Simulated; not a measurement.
# Quasiparticle gap of WSi2N4/WSi2N4 (MoSi2N4 type multilayer)

How far does one-shot GW move the PBEsol gap of WSi2N4/WSi2N4 (MoSi2N4 type multilayer)?

Calculated with an electronic-structure code; PBEsol, then G0W0 on it, plane waves, PAW.

**1. The starting structure**

The cell holds 14 atoms: 2 W, 8 N and 4 Si. Its edges and angles: a = 2.910 Å, b = 2.910 Å, c = 61.400 Å, α = 90.0°, β = 90.0°, γ = 120.0°. It derives from N4Si2W1. Regions: layer 1 (WSi2N4), 7 atoms (1 W, 4 N and 2 Si); layer 2 (WSi2N4), 7 atoms (1 W, 4 N and 2 Si). Vacuum lies along c.

As a file:

```cif
data_structure
_symmetry_space_group_name_H-M 'P 1'
_symmetry_Int_Tables_number 1
_cell_length_a 2.9100
_cell_length_b 2.9100
_cell_length_c 61.4000
_cell_angle_alpha 90.000
_cell_angle_beta 90.000
_cell_angle_gamma 120.000
_cell_volume 450.28
loop_
_atom_site_label
_atom_site_type_symbol
_atom_site_fract_x
_atom_site_fract_y
_atom_site_fract_z
_atom_site_occupancy
W1 W 0.00000 0.00000 0.41775 1
N2 N 0.33333 0.66667 0.43811 1
N3 N 0.33333 0.66667 0.39739 1
Si4 Si 0.33333 0.66667 0.46661 1
Si5 Si 0.33333 0.66667 0.36889 1
N6 N 0.66667 0.33333 0.47476 1
N7 N 0.66667 0.33333 0.36075 1
W8 W 0.00000 0.00000 0.58225 1
N9 N 0.66667 0.33333 0.60261 1
N10 N 0.66667 0.33333 0.56189 1
Si11 Si 0.66667 0.33333 0.63111 1
Si12 Si 0.66667 0.33333 0.53339 1
N13 N 0.33333 0.66667 0.63925 1
N14 N 0.33333 0.66667 0.52524 1
```

The start is a generated structure, not a measured one. At the settings of the band run the largest force is still 0.09 eV/Å. Spin-orbit coupling is left out unless a step names it. The Coulomb interaction is cut off across the vacuum.

The logs state that the PAW files were generated under PBE.

**2. Relaxation**

The structure is relaxed first.

This step: DFT, PBEsol-D3(BJ), plane waves, PAW; PAW set soft_1.

input.yaml reads:

```yaml
crystal:
  lattice:
    - [2.91, 0.0, 0.0]
    - [-1.455, 2.520133925, 0.0]
    - [0.0, 0.0, 61.4]
  atoms:
    - { symbol: W, position: [0.0, 0.0, 0.417752443] }
    - { symbol: "N", position: [0.3333333333, 0.6666666667, 0.4381107492] }
    - { symbol: "N", position: [0.3333333333, 0.6666666667, 0.3973941368] }
    - { symbol: Si, position: [0.3333333333, 0.6666666667, 0.4666123779] }
    - { symbol: Si, position: [0.3333333333, 0.6666666667, 0.3688925081] }
    - { symbol: "N", position: [0.6666666667, 0.3333333333, 0.4747557003] }
    - { symbol: "N", position: [0.6666666667, 0.3333333333, 0.3607491857] }
    - { symbol: W, position: [0.0, 0.0, 0.582247557] }
    - { symbol: "N", position: [0.6666666667, 0.3333333333, 0.6026058632] }
    - { symbol: "N", position: [0.6666666667, 0.3333333333, 0.5618892508] }
    - { symbol: Si, position: [0.6666666667, 0.3333333333, 0.6311074919] }
    - { symbol: Si, position: [0.6666666667, 0.3333333333, 0.5333876221] }
    - { symbol: "N", position: [0.3333333333, 0.6666666667, 0.6392508143] }
    - { symbol: "N", position: [0.3333333333, 0.6666666667, 0.5252442997] }
  periodic: [true, true, false]
kpoints:
  mp_grid: { grid: [9, 9, 1] }
hamiltonian:
  xc: pbesol
  dispersion: d3bj
  pseudopotentials: { kind: paw, paw: { folder: soft_1 }, xc_functional: pbe }
scf:
  occupations: { method: fermi_dirac, width: 0.02 }
relax:
  f_tol: 0.01
  max_steps: 100
  cell: {}
```

Command:

```
$ dft run input.yaml --threads 2 --pin off --max-ram 92160MiB --backend cuda --events-out ev --progress --plain --runs-dir out --devices 1 --max-vram 13GiB
```

Numbers of over 12 decimals in the logs are rounded to 6 here.

The program printed:

```text
GPUs: using 1 of 1 available (devices: 1).
Engine: dft, x86_64-unknown-linux-gnu
Pseudopotentials: kind: paw
Pseudopotential: W, paw, valence charge 14, recommended cutoff 420 eV (normal), soft_1/W.paw
Pseudopotential: N, paw, valence charge 5, recommended cutoff 420 eV (normal), soft_1/N.paw
Pseudopotential: Si, paw, valence charge 4, recommended cutoff 420 eV (normal), soft_1/Si.paw
Functional definition: PBEsol
  exchange = pbesol_x
  correlation = pbesol_c
device memory: the entry about to start is reckoned to put 3.4 GiB on a device that reports 37.5 GiB free (of which the cap on the GPU budget leaves the run 13.0 GiB)
GPU FFT provider: cuFFT
GPU libraries: cuBLAS 13.8.2, cuFFT 12.4.0, cuSOLVER 12.3.4
Crystal: 14 atoms, lattice volume = 450.282 Å³
Basis set: ecut = 420 eV, 8761 PW (Γ), exchange–correlation on 40×40×864 points (8 copies of the dense FFT grid, shifted against one another)
Bands: 56, of which v1, the nominal top of the filled ones, is band 42 counted from 1 (41 counted from 0)
Symmetry: 12 space group operations
Space group: P-3m1 (ITA 164), of the structure as read, at distance tolerance 7.7e-5 Å
k-points: 12 of 81
Non-local potential: W, projectors of the file, l = 0: 3, l = 1: 2, l = 2: 2, l = 3: 1
Non-local potential: N, projectors of the file, l = 0: 2, l = 1: 2, l = 2: 1
Non-local potential: Si, projectors of the file, l = 0: 2, l = 1: 2, l = 2: 1
PAW form: soft (Blöchl's): semilocal exchange-correlation on the pseudo side does not see the compensation charge
PAW frozen core: W, regenerated for the run's functional, and the local potential with it (the file was generated under x = pbe(κ = 0.804, μ = 0.219515), c = pbe(β = 0.066725))
PAW frozen core: N, regenerated for the run's functional, and the local potential with it (the file was generated under x = pbe(κ = 0.804, μ = 0.219515), c = pbe(β = 0.066725))
PAW frozen core: Si, regenerated for the run's functional, and the local potential with it (the file was generated under x = pbe(κ = 0.804, μ = 0.219515), c = pbe(β = 0.066725))
PAW one-centre angular grid: W, 590 points (default); XC on 64 Gauss nodes
PAW one-centre angular grid: N, 110 points (default); XC on 64 Gauss nodes
PAW one-centre angular grid: Si, 110 points (default); XC on 64 Gauss nodes
Initial density: superposition of atomic densities (neutral atoms: chi_scale 0, normalization atom)
Initial wavefunctions: pseudopotential atomic-orbital guess
GPU buffer pool allocated for 172800 grid points (all kernels)
GPU transforms: local potential and band sums: pruned to the plane-wave sphere, on 20×20×432
Functional: x = pbesol(κ = 0.804, μ = 0.123457), c = pbesol(β = 0.046)
SCF iter   1: F=—  HF=-26061.019454 eV  |F-HF|=—  |Δ(HF+E_count)|=         —  Δρ=9.73e-2  dr2=4.72e1  ethr=3.10e-3  ⟨swp⟩=13.2  Hψ=5379  notcnv=0  defer=20
preconditioner: auto → Resta (q_TF=auto, 2.062 Å⁻¹)  ε∞=2.1  [insulator: Δε(μ)=2.294 eV  Ē_g=13.555 eV  σ=0.020 eV  W_gap=1.00  n_scr=40 (ndim 8)  ℏωp=14.4 eV  f_vac=0.661  D(μ)=0.00/eV (n_scr^D=0)  ε∞_Penn≈2.1  vacuum switching on, ρ_ref=1.3e-2 e/Å³]
SCF iter   2: F=—  HF=-26049.016214 eV  |F-HF|=—  |Δ(HF+E_count)|=    1.20e1  Δρ=4.30e-2  dr2=9.12e0  ethr=3.10e-3  ⟨swp⟩=5.7  Hψ=2480  notcnv=0  defer=86
SCF iter   3: F=—  HF=-26047.508384 eV  |F-HF|=—  |Δ(HF+E_count)|=    1.51e0  Δρ=1.77e-2  dr2=1.10e0  ethr=3.10e-3  ⟨swp⟩=4.9  Hψ=1728  notcnv=0  defer=96
SCF iter   4: F=—  HF=-26047.309227 eV  |F-HF|=—  |Δ(HF+E_count)|=   1.99e-1  Δρ=7.78e-3  dr2=1.60e-1  ethr=1.31e-3  ⟨swp⟩=2.8  Hψ=993  notcnv=0  defer=96
SCF iter   5: F=—  HF=-26047.307233 eV  |F-HF|=—  |Δ(HF+E_count)|=   1.99e-3  Δρ=1.52e-3  dr2=2.11e-2  ethr=1.90e-4  ⟨swp⟩=3.0  Hψ=1246  notcnv=0  defer=96
SCF iter   6: F=—  HF=-26047.304390 eV  |F-HF|=—  |Δ(HF+E_count)|=   2.84e-3  Δρ=3.51e-4  dr2=1.17e-3  ethr=2.51e-5  ⟨swp⟩=4.7  Hψ=1505  notcnv=0  defer=96
SCF iter   7: F=—  HF=-26047.304617 eV  |F-HF|=—  |Δ(HF+E_count)|=   2.27e-4  Δρ=3.45e-4  dr2=2.26e-3  ethr=1.39e-6  ⟨swp⟩=3.8  Hψ=1655  notcnv=0  defer=96
SCF iter   8: F=—  HF=-26047.304415 eV  |F-HF|=—  |Δ(HF+E_count)|=   2.02e-4  Δρ=1.23e-4  dr2=9.60e-5  ethr=1.39e-6  ⟨swp⟩=3.1  Hψ=1017  notcnv=0  defer=96
SCF iter   9: F=—  HF=-26047.304626 eV  |F-HF|=—  |Δ(HF+E_count)|=   2.11e-4  Δρ=5.61e-5  dr2=1.74e-5  ethr=1.14e-7  ⟨swp⟩=3.2  Hψ=1467  notcnv=0  defer=96
SCF iter  10: F=—  HF=-26047.304626 eV  |F-HF|=—  |Δ(HF+E_count)|=   5.27e-7  Δρ=1.24e-5  dr2=8.79e-7  ethr=2.07e-8  ⟨swp⟩=3.4  Hψ=1318  notcnv=0  defer=96
SCF iter  11: F=-26047.304626 eV  HF=-26047.304626 eV  |F-HF|=1.35e-8  |Δ(HF+E_count)|=   2.81e-7  Δρ=3.57e-6  dr2=5.52e-8  ethr=1.19e-10  ⟨swp⟩=5.7  Hψ=4168  notcnv=0
SCF 1 converged in 11 iterations: F = -26047.304626 eV  dr2 = 5.52e-8
  greatest PAW one-centre occupation: 0.999 electrons in one spin orbital (limit 2), on the W atom at site 7 (counted from 0), in its partial waves of l = 0
relax step   1: F+E_penalty+E_count = -26047.30462581 eV  Δ(F+E_penalty+E_count) = +0.000e0 eV  max|allowed force component| = 3.083e-1 eV/Å  Δτ_max = 0.0000 Å  P = -15.394 N/m  Ω = 450.282 Å³  fix = [c, alpha, beta]  reactions: c +0.000 N/m  (11 SCF iters, dr2 threshold 1.00e-7 eV, accepted)
[...]
relax step   6: F+E_penalty+E_count = -26047.43686917 eV  Δ(F+E_penalty+E_count) = -4.406e-4 eV  max|allowed force component| = 1.034e-2 eV/Å  Δτ_max = 0.0077 Å  P = +0.068 N/m  Ω = 442.476 Å³  energy of the carried Pulay correction = +4.630e-3 eV  fix = [c, alpha, beta]  reactions: c +0.000 N/m  (6 SCF iters, dr2 threshold 6.60e-7 eV, accepted)
relax step   7: F+E_penalty+E_count = -26047.43685749 eV  Δ(F+E_penalty+E_count) = +1.168e-5 eV  max|allowed force component| = 3.973e-3 eV/Å  Δτ_max = 0.0013 Å  P = +0.007 N/m  Ω = 442.513 Å³  energy of the carried Pulay correction = +4.608e-3 eV  fix = [c, alpha, beta]  reactions: c +0.000 N/m  (7 SCF iters, dr2 threshold 6.68e-9 eV, accepted)
relax step   8: F+E_penalty+E_count = -26047.43267109 eV  Δ(F+E_penalty+E_count) = +4.186e-3 eV  max|allowed force component| = 3.879e-3 eV/Å  Δτ_max = 0.0000 Å  P = -0.118 N/m  Ω = 442.513 Å³  fix = [c, alpha, beta]  reactions: c -0.000 N/m  stress off target by 1.18e-1 N/m on what of the cell is left free  SCF on the basis re-selected at this cell (its energy is not comparable with the rows above)  (8 SCF iters)
relax step   9: F+E_penalty+E_count = -26047.43270835 eV  Δ(F+E_penalty+E_count) = -3.726e-5 eV  max|allowed force component| = 1.645e-3 eV/Å  Δτ_max = 0.0008 Å  P = -0.017 N/m  Ω = 442.458 Å³  energy of the carried Pulay correction = +3.292e-5 eV  fix = [c, alpha, beta]  reactions: c -0.000 N/m  (6 SCF iters, dr2 threshold 4.73e-9 eV, accepted)
relax step  10: F+E_penalty+E_count = -26047.43266108 eV  Δ(F+E_penalty+E_count) = +4.728e-5 eV  max|allowed force component| = 1.667e-3 eV/Å  Δτ_max = 0.0000 Å  P = -0.018 N/m  Ω = 442.458 Å³  fix = [c, alpha, beta]  reactions: c -0.000 N/m  stress off target by 1.78e-2 N/m on what of the cell is left free  SCF on the basis re-selected at this cell (its energy is not comparable with the rows above)  (7 SCF iters)
basis re-selected at this cell: Δ(F+E_penalty+E_count) = +4.728e-5 eV, ΔP = -0.001 N/m vs the last step (what re-selecting the basis moved, of the pressure what is left beyond the Pulay correction that the steps carried, after the strain that the cell walked since its last selection, with what the two solves' SCF thresholds leave and, on support functions, any second-order correction that the steps lacked; it is no m [...]
SCF converged after 7 iterations
Free energy (F): -26047.432661 eV
Harris-Foulkes:  -26047.432661 eV  (|F-HF|=7.57e-10)
Internal energy: -26047.432661 eV  (E = F + TS)
E sigma→0 (E₀):  -26047.432661 eV
Fermi energy:    -4.107233 eV
--- Per-component energies (eV) ---
  E_band       = -1731.816050
  E_kinetic    = 2077.183030
  E_local      = -821961.999274  (includes V_loc(G=0)·N_el)
  E_nonlocal   = 320.491861
  E_hartree    = 409800.481739
  E_xc         = -1237.964290
  E_vxc        = -1268.184466  (∫ρ·V_xc dr)
  E_paw        = -19881.978270  (= ΣΔE_a)
  E_vpaw       = -500.278238  (= ΣTr[D̂ρ^β])
  E_aug_tail   = 0.007234  (compensation charges beyond the density's cutoff)
  E_ewald      = 404838.848987
  E_disp       = -3.298428  (pairwise vdW)
  E_core_change = 0.794749  (= ΣΔE_core)
  E_smearing   = -0.000000  (= −TS)
  E_closure    = 0.000000  (closes the sum)
  Σ components = -26047.432661   (vs F -26047.432661, Δ=0.00e0)
--- Forces (eV/Å), atoms counted from 1 ---
  atom   1  W      0.00000000     0.00000000    -0.00021508
  atom   2  N     -0.00000000    -0.00000000    -0.00166695
  atom   3  N      0.00000000    -0.00000000     0.00079982
  atom   4  Si     0.00000000    -0.00000000     0.00052326
  atom   5  Si     0.00000000    -0.00000000    -0.00020615
  atom   6  N      0.00000000     0.00000000     0.00017452
  atom   7  N      0.00000000     0.00000000     0.00040494
  atom   8  W      0.00000000    -0.00000000     0.00021508
  atom   9  N      0.00000000     0.00000000    -0.00079982
  atom  10  N      0.00000000     0.00000000     0.00166695
  atom  11  Si     0.00000000     0.00000000     0.00020615
  atom  12  Si    -0.00000000     0.00000000    -0.00052326
  atom  13  N     -0.00000000    -0.00000000    -0.00040494
  atom  14  N     -0.00000000    -0.00000000    -0.00017452
  max |Σ_I F_I| component: 3.82e-17 eV/Å
--- 2D stress c σ (N/m, compression-positive) ---
       -0.017809      -0.000000      -0.000000
        0.000000      -0.017809      -0.000000
       -0.000000      -0.000000      -0.000000
  P = ½ c Tr σ = -0.0178 N/m
--- Band table (eV; the first three rows and the last of 12) ---
  k-point 0: bands = [... 38 lower, -8.0568, -7.3992, -5.2072, -5.0866, -2.2199, -2.2199, -2.2182, -2.2182, ... 10 higher]
  k-point 1: bands = [... 38 lower, -7.7983, -7.3801, -5.4846, -5.4359, -2.4481, -2.3524, -2.2160, -2.2153, ... 10 higher]
  k-point 2: bands = [... 38 lower, -7.9378, -7.4718, -6.2974, -6.2758, -2.2935, -2.1761, -2.1185, -2.1163, ... 10 higher]
  k-point 11: bands = [... 38 lower, -7.7936, -7.7936, -5.5333, -5.5333, -3.1015, -3.0987, -0.3759, -0.3759, ... 10 higher]
  ° read free of the cell's end (the report's vacuum.weakly_bound_levels)
--- Relaxed structure (8 steps of the walk, 8 accepted, 2 SCFs on fresh bases) ---
  F+E_penalty+E_count = -26047.43266108 eV   max|allowed force component| = 1.667e-3 eV/Å   (the final SCF, on the basis selected at the relaxed cell)
  cell:  # Å, volume = 442.4575 Å³
    - [2.884605, 0.0, 0]
    - [-1.442302, 2.498141, 0]
    - [0, 0, 61.4]
  atoms:
    - { symbol: W, position: [0, 0, 0.421777] }
    - { symbol: N, position: [0.333333, 0.666667, 0.441987] }
    - { symbol: N, position: [0.333333, 0.666667, 0.401547] }
    - { symbol: Si, position: [0.333333, 0.666667, 0.470218] }
    - { symbol: Si, position: [0.333333, 0.666667, 0.373288] }
    - { symbol: N, position: [0.666667, 0.333333, 0.478290] }
    - { symbol: N, position: [0.666667, 0.333333, 0.365029] }
    - { symbol: W, position: [0, 0, 0.578223] }
    - { symbol: N, position: [0.666667, 0.333333, 0.598453] }
    - { symbol: N, position: [0.666667, 0.333333, 0.558013] }
    - { symbol: Si, position: [0.666667, 0.333333, 0.626712] }
    - { symbol: Si, position: [0.666667, 0.333333, 0.529782] }
    - { symbol: N, position: [0.333333, 0.666667, 0.634971] }
    - { symbol: N, position: [0.333333, 0.666667, 0.521710] }
```

It took 32 s on 1 × NVIDIA H100 80GB HBM3 (shared by 6 runs) with 2 threads of AMD EPYC 7R13 (Zen 3), shared host; peak memory 1 GiB; 51 s of CPU time.

Relaxation path:

| step | energy less that of the first step (eV) | largest force component (eV/Å) | volume (Å³) |
| --- | --- | --- | --- |
| 1 | 0.0000 | 0.3083 | 450.28 |
| 2 | -0.1166 | 0.2528 | 443.60 |
| 3 | -0.1292 | 0.1793 | 442.06 |
| 4 | -0.1315 | 0.0838 | 442.34 |
| 5 | -0.1318 | 0.1028 | 442.36 |
| 6 | -0.1322 | 0.0103 | 442.48 |
| 7 | -0.1322 | 0.0040 | 442.51 |
| 8* | -0.1280 | 0.0039 | 442.51 |
| 9 | -0.1281 | 0.0016 | 442.46 |
| 10* | -0.1280 | 0.0017 | 442.46 |

Relaxation steps marked * repeat the geometry before them on a plane-wave basis chosen anew for their cell, so energy and pressure can jump there.

The run keeps the 12 symmetry operations that it works with, so distortions that break them were not tested.

| cell as run | before | after | change |
| --- | --- | --- | --- |
| a (Å) | 2.910 | 2.885 | -0.9 % |
| b (Å) | 2.910 | 2.885 | -0.9 % |

The atoms that moved most (Å, along periodic axes as changes of fractional coordinates times the final cell, across vacuum about the mean position):

| atom | dx | dy | dz | length |
| --- | --- | --- | --- | --- |
| Si11 | 0.000 | 0.000 | -0.270 | 0.270 |
| Si5 | 0.000 | 0.000 | 0.270 | 0.270 |
| N13 | 0.000 | 0.000 | -0.263 | 0.263 |
| N7 | 0.000 | 0.000 | 0.263 | 0.263 |
| N3 | 0.000 | 0.000 | 0.255 | 0.255 |
| N9 | 0.000 | 0.000 | -0.255 | 0.255 |
| W8 | 0.000 | 0.000 | -0.247 | 0.247 |
| W1 | 0.000 | 0.000 | 0.247 | 0.247 |

The relaxed structure:

```xyz
14
Lattice="2.8846 0.0000 0.0000 -1.4423 2.4981 0.0000 0.0000 0.0000 61.4000" Properties=species:S:1:pos:R:3
W     0.0000    0.0000   25.8971
N     0.0000    1.6654   27.1380
N     0.0000    1.6654   24.6550
Si    0.0000    1.6654   28.8714
Si    0.0000    1.6654   22.9199
N     1.4423    0.8327   29.3670
N     1.4423    0.8327   22.4128
W     0.0000    0.0000   35.5029
N     1.4423    0.8327   36.7450
N     1.4423    0.8327   34.2620
Si    1.4423    0.8327   38.4801
Si    1.4423    0.8327   32.5286
N     0.0000    1.6654   38.9872
N     0.0000    1.6654   32.0330
```

The program's warnings for this run: band table not solved further.

(Part 1 of 3 ends here.)

[Paths, hosts, dates, memory and timing lines, banners, echoed tables and standing remarks are left out of the program output.]

[Logs are printed without paths, hosts, clocks, repeated set-up lines and the standing remarks that a program may print on its own settings, such as how far it seeks lower states.]

[Runs of the session that timed out or met a known fault of the program may be left out.]

[Cells called generated may have been cut or substituted from an entry of the Crystallography Open Database or the Materials Project.]

[Hosts, paths, dates, database ids (printed as entryN), source tags and the programs' standing remarks are cut or masked in the printed files.]
